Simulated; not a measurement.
# 1T-MnCl2 monolayer in a perpendicular field, part 3 of 3

What dipole does a perpendicular field induce in the 1T-MnCl2 monolayer, and does the gap follow? A positive field points along +c.

Plane-wave DFT, PBE-D4, built-in PAW.

So far, gap along the path (eV): step 3 (single point, field 0) 1.71; step 4 (field 0.1 V/Å) 1.71; step 5 (field -0.1 V/Å) 1.71; step 6 (field 0.5 V/Å) 1.70; step 7 (field -0.3 V/Å) 1.70.

## Step 8: Response, atoms held

This step: plane-wave DFT, PBE-D4, built-in PAW; response to a field along the normal, atoms held.

The dipoles give the slope, and the difference of two potentials shows where the field is screened.

Numbers from this step:

- equivalent conductor thickness p/(ε₀AE): 4.004 Å
- distance between the outer atoms: 2.796 Å

Dipole of the cell against applied field:

```csv
applied field (V/Å),dipole of the cell (e·Å)
-0.300,-0.0770
-0.100,-0.0257
0.000,0
0.100,0.0257
0.500,0.128
```

The total moment stays at 5 μB for applied field from -0.3 to 0.5 V/Å.

Local field over the applied field, running mean. From the potentials at -0.1 and 0.1 V/Å; running mean over 2.5 Å. Local field over applied field against z:

z (Å), local field over applied field and a bar from the least value:
```
     4.04      1.000 ##############################
     4.48      1.000 ##############################
     4.91      0.999 ##############################
     5.34      0.997 ##############################
     5.78      0.991 ##############################
     6.21      0.975 #############################
     6.64      0.937 ############################
     7.08      0.858 #########################
     7.51      0.738 ####################
     7.94      0.597 ###############
     8.38      0.454 ##########
     8.81      0.333 #####
     9.24      0.248 ##
     9.68      0.204 #
    10.11      0.185 
    10.69      0.185 
    11.12      0.204 #
    11.55      0.248 ##
    11.99      0.333 #####
    12.42      0.454 ##########
    12.85      0.597 ###############
    13.29      0.738 ####################
    13.72      0.858 #########################
    14.15      0.937 ############################
    14.59      0.975 #############################
    15.02      0.991 ##############################
    15.45      0.997 ##############################
    15.89      0.999 ##############################
    16.32      1.000 ##############################
    16.75      1.000 ##############################
```

Electrons, planar mean, per unit field. Induced electron density against z:

z (Å), induced electron density (e/Å³ per V/Å) and a bar from the least value:
```
     4.04    0.00000 ###############
     4.48    0.00000 ###############
     4.91    0.00000 ###############
     5.34    0.00001 ###############
     5.78    0.00004 ###############
     6.21    0.00010 ###############
     6.64    0.00029 ################
     7.08    0.00075 ##################
     7.51    0.00177 #######################
     7.94    0.00324 ##############################
     8.38    0.00316 ##############################
     8.81    0.00146 ######################
     9.24    0.00033 #################
     9.68   -0.00089 ###########
    10.11   -0.00078 ###########
    10.69    0.00078 ###################
    11.12    0.00089 ###################
    11.55   -0.00033 #############
    11.99   -0.00146 ########
    12.42   -0.00316 
    12.85   -0.00324 
    13.29   -0.00177 #######
    13.72   -0.00075 ############
    14.15   -0.00029 ##############
    14.59   -0.00010 ###############
    15.02   -0.00004 ###############
    15.45   -0.00001 ###############
    15.89    0.00000 ###############
    16.32    0.00000 ###############
    16.75    0.00000 ###############
```

By hand: between -0.1 and 0.1 V/Å the dipole changes by 0.05132 e·Å, a slope of 0.2566 e·Å²/V. A perfect conductor of thickness t has p = ε₀AEt, so t = 180.95 × 0.2566 / 11.598 = 4.00 Å (e/ε₀ = 180.95 V·Å, A in Å²).

The induced dipole is that of a conductor 4.00 Å thick.

## Step 9: The same run with other settings

This step: plane-wave DFT, PBE-D4, built-in PAW.

An input spoilt on purpose, to show how the run answers: it repeats the earlier run at 0.1 V/Å with efield.amplitude from 0.1 to 5.0, and scf.max_iter set to 50.

input.yaml

```yaml
crystal:
  lattice:
    - [3.6595949929, 0.0, 0.0]
    - [-1.8297974965, 3.1693022314, 0.0]
    - [0.0, 0.0, 20.7957810421]
  atoms:
    - { symbol: Cl, position: [0.6666666667, 0.3333333333, 0.4327800904], spin: 0.12 }
    - { symbol: Mn, position: [0.0, 0.0, 0.5], spin: 4.37 }
    - { symbol: Cl, position: [0.3333333333, 0.6666666667, 0.5672199096], spin: 0.12 }
magnetization:
  spin_polarized: true
kpoints:
  mp_grid: { grid: [18, 18, 1] }
  band_path:
    path: [[0, 0, 0], [0.5, 0, 0], [0.33333333, 0.33333333, 0], [0, 0, 0]]
    npoints: 16
hamiltonian:
  xc: pbe
  dispersion: d4
scf:
  occupations: { method: fermi_dirac, width: 0.05 }
  convergence: { dr2_threshold: 1.0e-10 }
  max_iter: 50
efield:
  axis: 3
  dipole_correction: true
  ramp_position: 0.97
  ramp_width: 0.06
  amplitude: 5.0
output:
  write_potential: true
  write_density: true
  volumetric_format: npy
```

On the command line:

```console
dft run input.yaml --threads 2 --pin off --max-ram 3072MiB --backend cpu --events-out ev --progress --plain --runs-dir out
```

Numbers of over 12 decimals in the logs are rounded to 6 here.

Output:

```text
[...]
Crystal: 3 atoms, lattice volume = 241.197 Å³
Basis set: ecut = 420 eV, 4677 PW (Γ)
Bands: 21, of which v1, the nominal top of the filled ones, is band 15 counted from 1 (14 counted from 0)
Symmetry: 6 space group operations
k-points: 37 of 324 (time reversal used)
[...]
Starting moments: Σ|m| = 4.61 μB on 3 of 3 sites
[...]
SCF iter   1: F=—  HF=-6064.629338 eV  |F-HF|=—  |Δ(HF+E_count)|=         —  Δρ=2.60e-2 (↑2.60e-2 ↓8.45e-3)  dr2=3.73e0  dr2_m=4.61e-1  M=5.000 μB ∫|m|=5.000 μB  β_m=1.00  ethr=3.10e-3  p=1.814 e·Å  D=1.36e0 V/Å  ΔV_dip=-28.30 eV  dr2_dipole=7.64e-1  V_vac-E_F(+/−)=40.63/1.53 eV  ⟨swp⟩=17.2  Hψ=16280  notcnv=0
[...]
SCF iter   2: F=—  HF=-6064.716100 eV  |F-HF|=—  |Δ(HF+E_count)|=   8.68e-2  Δρ=1.22e-2 (↑1.22e-2 ↓7.64e-3)  dr2=2.94e0  dr2_m=1.44e-1  M=4.644 μB ∫|m|=4.656 μB  β_m=0.24  ethr=3.10e-3  p=1.386 e·Å  D=1.04e0 V/Å  ΔV_dip=-21.62 eV  dr2_dipole=7.71e-1  V_vac-E_F(+/−)=42.72/-2.69 eV  ⟨swp⟩=5.7  Hψ=4793  notcnv=0  defer=90
[...]
spin=Collinear: LDOS preconditioning applied to the charge; magnetization (m = ρ↑ − ρ↓) channel mixes plain (no charge-response kernel on spin).
density mixer auto → msr1: a metal under ldos (density of states about μ 0.93 of a free-electron gas's, 12 screened modes)
SCF iter   3: F=—  HF=-6064.507440 eV  |F-HF|=—  |Δ(HF+E_count)|=   2.09e-1  Δρ=8.12e-3 (↑8.12e-3 ↓4.32e-3)  dr2=5.64e-1  dr2_m=3.30e-2  M=5.000 μB ∫|m|=5.000 μB  β_m=0.62  ethr=3.10e-3  p=1.570 e·Å  D=1.18e0 V/Å  ΔV_dip=-24.49 eV  dr2_dipole=9.29e-2  V_vac-E_F(+/−)=41.41/-1.24 eV  ⟨swp⟩=3.5  Hψ=3007  notcnv=0  defer=118
[...]
SCF iter  19: F=-6064.951629 eV  HF=-6064.951629 eV  |F-HF|=2.18e-11  |Δ(HF+E_count)|=  2.73e-12  Δρ=1.28e-8 (↑1.28e-8 ↓5.43e-9)  dr2=4.86e-13  dr2_m=7.39e-14  M=5.000 μB ∫|m|=5.000 μB  ethr=1.00e-12  p=1.420 e·Å  D=1.07e0 V/Å  ΔV_dip=-22.15 eV  dr2_dipole=3.90e-15  V_vac-E_F(+/−)=42.21/-2.18 eV  ⟨swp⟩=10.9  Hψ=9185  notcnv=0
WARN: efield: at this solve's end the planar-averaged density reaches 4.89e-3 e/Å³ inside the ramp window [0.9219, 0.3021] (bound 1e-5 e/Å³); the window's nearer edge stands 2.72 Å from this solve's nearest atom along the axis. Its free energy, forces, stress, dipole, levels and responses can be off, and this figure does not tell by how much. The cell may have no vacuum along `efield.axis`. A short vacuum, a low `basis.ecutwfc` or `basis.ecutrho_ratio` and negative occupations (`scf.occupations.method`) can put density there. See the manual's quickstart, § The vacuum guard
SCF 1 converged in 19 iterations: F = -6064.951629 eV  dr2 = 4.86e-13
[...]
SCF converged after 19 iterations
Magnetization: 4.9998 μB (16.9999 up, 12.0001 down)
Absolute magnetization: 5.0002 μB (∫|ρ↑−ρ↓|, with the PAW one-centre terms)
[...]
Per-site moments (μB) at R_I (Å): [(0.081751, 1.045043), (4.302019, 1.045043), (0.148404, 1.045043)]
Free energy (F): -6064.951629 eV
[...]
Internal energy: -6064.945236 eV  (E = F + TS)
E sigma→0 (E₀):  -6064.948432 eV
Entropy (-TS):   -0.006394 eV (-2.131 meV/atom)
Fermi energy:    -4.176957 eV
Dipole field:    D = 1.065075 V/Å  (p = 1.419680 e·Å, saw-weighted, corrected)
Work function:   not extracted (applied field tilts the vacuum); planar V_es + V_field profile in the machine report
[...]
Vacuum region:   at the solve's end the planar-averaged density reaches 4.89e-3 e/Å³ inside the ramp window [0.9219, 0.3021] (bound 1e-5 e/Å³)
[...]
--- Band table (eV; the first three rows and the last of 74) ---
  k-point 0 ↑: bands = [... 11 lower, -6.5789, -6.4299, -6.4299, -5.7912, -4.3708, -4.1923, -4.1923, -0.5944, ... 2 higher]
  k-point 1 ↑: bands = [... 11 lower, -6.6894, -6.3741, -6.3269, -5.7530, -4.3702, -4.2123, -4.2074, -0.4928, ... 2 higher]
  k-point 2 ↑: bands = [... 11 lower, -6.7245, -6.3220, -6.1970, -5.6998, -4.4924, -4.2472, -4.1182, -0.2169, ... 2 higher]
  k-point 36 ↓: bands = [... 11 lower, -6.1803, -2.1734, -2.0144, -1.9526, -1.4333, -1.2539, 0.2953, 0.4407, ... 2 higher]
```

Elapsed: 43 s, on 2 threads of Arm Neoverse V2, shared host; peak memory 0.74 GiB; 82 s of CPU time.

```csv
quantity,this run,earlier run,difference
dipole along the normal (e·Å),1.420,0.02566,1.4
total moment (μB),5.000,5.000,-1.7e-4
```

The applied field differs between the two, so the dipoles differ in any case.

In so strong a field the program warns of density in the ramp of the sawtooth; these numbers are not the system's.

## Step 10: Varying the input

This step: plane-wave DFT, PBE-D4, built-in PAW, but for the change named below.

Another changed input: it repeats the earlier run at 0.1 V/Å with magnetization from spin_polarized: true removed and scf.mixing.preconditioner to none.

input.yaml, the sections that differ from step 9:

```yaml
crystal:
  lattice:
    - [3.6595949929, 0.0, 0.0]
    - [-1.8297974965, 3.1693022314, 0.0]
    - [0.0, 0.0, 20.7957810421]
  atoms:
    - { symbol: Cl, position: [0.6666666667, 0.3333333333, 0.4327800904] }
    - { symbol: Mn, position: [0.0, 0.0, 0.5] }
    - { symbol: Cl, position: [0.3333333333, 0.6666666667, 0.5672199096] }
scf:
  occupations: { method: fermi_dirac, width: 0.05 }
  convergence: { dr2_threshold: 1.0e-10 }
  mixing: { preconditioner: none }
efield:
  axis: 3
  dipole_correction: true
  ramp_position: 0.97
  ramp_width: 0.06
  amplitude: 0.1
# kpoints, hamiltonian, output: as in step 9
# magnetization: removed
```

Output:

```text
[...]
Crystal: 3 atoms, lattice volume = 241.197 Å³
Basis set: ecut = 420 eV, 4677 PW (Γ)
Bands: 19, of which v1, the nominal top of the filled ones, is band 15 counted from 1 (14 counted from 0)
Symmetry: 6 space group operations
k-points: 37 of 324 (time reversal used)
[...]
SCF iter   1: F=—  HF=-6059.317054 eV  |F-HF|=—  |Δ(HF+E_count)|=         —  Δρ=3.98e-2  dr2=2.39e0  ethr=3.10e-3  p=0.029 e·Å  D=2.18e-2 V/Å  ΔV_dip=-0.45 eV  dr2_dipole=3.53e-5  V_vac-E_F(+/−)=7.55/6.15 eV  ⟨swp⟩=8.4  Hψ=4265  notcnv=0
[...]
SCF iter  13: F=-6059.086640 eV  HF=-6059.086640 eV  |F-HF|=5.00e-11  |Δ(HF+E_count)|=  1.40e-10  Δρ=2.56e-7  dr2=9.66e-11  ethr=1.00e-12  p=0.026 e·Å  D=1.98e-2 V/Å  ΔV_dip=-0.41 eV  dr2_dipole=4.25e-13  V_vac-E_F(+/−)=5.89/4.45 eV  ⟨swp⟩=2.8  Hψ=2740  notcnv=0
SCF 1 converged in 13 iterations: F = -6059.086640 eV  dr2 = 9.66e-11
[...]
SCF converged after 13 iterations
Stability not checked: this state was not tested for a lower state beside it, because the mixer in use, unlike msr1, does not test its closes by its own steps (another_mixer; see scf.mixing.algorithm and scf.lower_state_search)
Free energy (F): -6059.086640 eV
[...]
Internal energy: -6058.994844 eV  (E = F + TS)
E sigma→0 (E₀):  -6059.040742 eV
Entropy (-TS):   -0.091796 eV (-30.599 meV/atom)
Fermi energy:    -2.127056 eV
Dipole field:    D = 0.019769 V/Å  (p = 0.026351 e·Å, saw-weighted, corrected)
Work function:   not extracted (applied field tilts the vacuum); planar V_es + V_field profile in the machine report
[...]
--- Band table (eV; the first three rows and the last of 37) ---
  k-point 0: bands = [... 11 lower, -5.1723, -2.5858, -2.5858, -2.3278, -1.2876, -1.2876, 1.1501, 2.3540]
  k-point 1: bands = [... 11 lower, -5.2046, -2.5775, -2.5603, -2.3138, -1.3264, -1.2957, 1.2496, 2.4350]
  k-point 2: bands = [... 11 lower, -5.2938, -2.5713, -2.4930, -2.2724, -1.4133, -1.3157, 1.5270, 2.6248]
  k-point 36: bands = [... 11 lower, -6.0752, -2.3823, -2.1853, -2.1843, -1.3457, -1.3439, 3.4144, 4.9602]
```

The job ended after 12 s (2 threads; peak memory 0.51 GiB; 24 s of CPU time).

```csv
quantity,this run,earlier run,difference
dipole along the normal (e·Å),0.02635,0.02566,6.9e-4
total moment (μB),0,5.000,-5.0
```

What moves beyond 0.01 in its unit (for the dipole 0.5 % and 5e-5 e·Å): total moment (-5 μB) and dipole along the normal (+0.00069 e·Å).

The change shows in the results, which are not taken further.

## Step 11: Outcome

```
gap without field                          : 1.71 eV
ionisation energy, upper face              : 6.27 eV
electron affinity, upper face              : 4.56 eV
equivalent conductor thickness, atoms held : 4.00 Å
```

**Reading.** The induced dipole equals that of a perfect conductor 4.00 Å thick, while the outer atoms lie 2.80 Å apart; an out-of-plane ε follows only once a thickness t is chosen, by 1 − 1/ε = 4.00 Å / t. The gap stays within 0.01 eV of 1.71 eV over the fields run, up to 0.5 V/Å in size. Semilocal functionals give gaps that are too small, and excitons are not included. The magnetic order is the one reached from the typed start; other orders were not compared.

[Logs are printed without paths, hosts, clocks, repeated set-up lines and the standing remarks that a program may print on its own settings, such as how far it seeks lower states.]

[Hosts, paths, dates, database ids (printed as entryN), source tags and the programs' standing remarks are cut or masked in the printed files.]

[Maps of the electrostatic potential energy from the program leave out the sawtooth potential of an applied field or a dipole correction, so their vacuum need not be flat; planar profiles and work functions include it.]
